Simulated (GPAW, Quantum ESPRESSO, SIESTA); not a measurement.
# Deformation of the band gap of monoclinic ZrO2 under volume change, QE, PBE

Calculated with Quantum ESPRESSO 7.5: PBE; plane waves, GBRV 1.5 ultrasoft, 50/300 Ry; k-mesh 4×4×4. The volume is changed from typed lattice constants. Shape and atoms were relaxed at QE, PBE at each point. The gap is that between the highest filled and lowest empty Kohn-Sham level on the mesh.

```
volume change (%)  gap on the mesh (eV)
               -8                 4.174
               -6                  3.96
               -4                 3.673
               -2                 3.631
                0                 3.617
               +2                 3.648
               +4                  3.71
               +6                     ?
               +8                 4.289
```

Task: Fit a second-order form in the logarithmic strain to the rows given and interpolate to the withheld row.

Worked fit:

With u = ln[(1 + ε)/(1 + ε0)], counted from the row at ε0 = +0 % where y0 = 3.617, a second-order form y = y0 + a u + b u² makes v = (y − y0)/u a line in u.

```
         u          v
-0.0833816   -6.68013
-0.0618754   -5.54340
-0.0408220   -1.37181
-0.0202027  -0.692976
 0.0198026    1.56545
 0.0392207    2.37120
 0.0769610    8.73169
```

With n = 7: mean u = -0.0100425, mean v = -0.231426, Σ(u − ū)² = 0.020003, Σ(u − ū)(v − v̄) = 1.7497. Slope b = 1.7497 / 0.020003 = 87.473; intercept a = v̄ − b ū = 0.64702.

At the withheld row u = 0.05827, v = a + b u = 5.744, and y = y0 + u v.

Prediction at +6: 3.952 eV. The run gave 3.81 eV, so the fit is high by 0.14 eV (3.7 % of the value).

The first-order term, +0.65 eV per unit of ln V, is the slope of the fitted parabola at ε0; it is a deformation potential only where one valley holds the gap over the whole range, and a kink or a flat stretch in the table makes it differ from the local slope. The second-order term makes up 89 % of v at the withheld row. Among the rows given, the largest miss of the fit is at +8, by 0.10 eV (15 % of the range of the table).

Limits: The nuclei are static. The DFT runs use Fermi–Dirac occupations of width 0.01 eV, and energies are free energies. The mesh holds the band edges only if they lie on it, and semilocal functionals put gaps under measured ones. The rows don't follow a smooth parabola (r.m.s. departure 9.2 % of their range), so v is no line in u and the first-order term is poorly fixed; a kink, the k-mesh or scatter of the relaxations can each do this.

Wall times in the study that this comes from, which may hold more runs than are used here (Quantum ESPRESSO's pw.x, PBE, ZrO2, 12 atoms, k-mesh 4×4×4), all on 2 MPI ranks of AMD EPYC 9B45 (Zen 5), shared host:

| run | runs | wall time |
| --- | --- | --- |
| cell relaxation | 9 | 4.2 to 15 min each |
| SCF | 9 | 53 to 72 s each |

[Logs are printed without paths, hosts, clocks, repeated set-up lines and the standing remarks that a program may print on its own settings, such as how far it seeks lower states.]

[Hosts, paths, dates, database ids (printed as entryN), source tags and the programs' standing remarks are cut or masked in the printed files.]
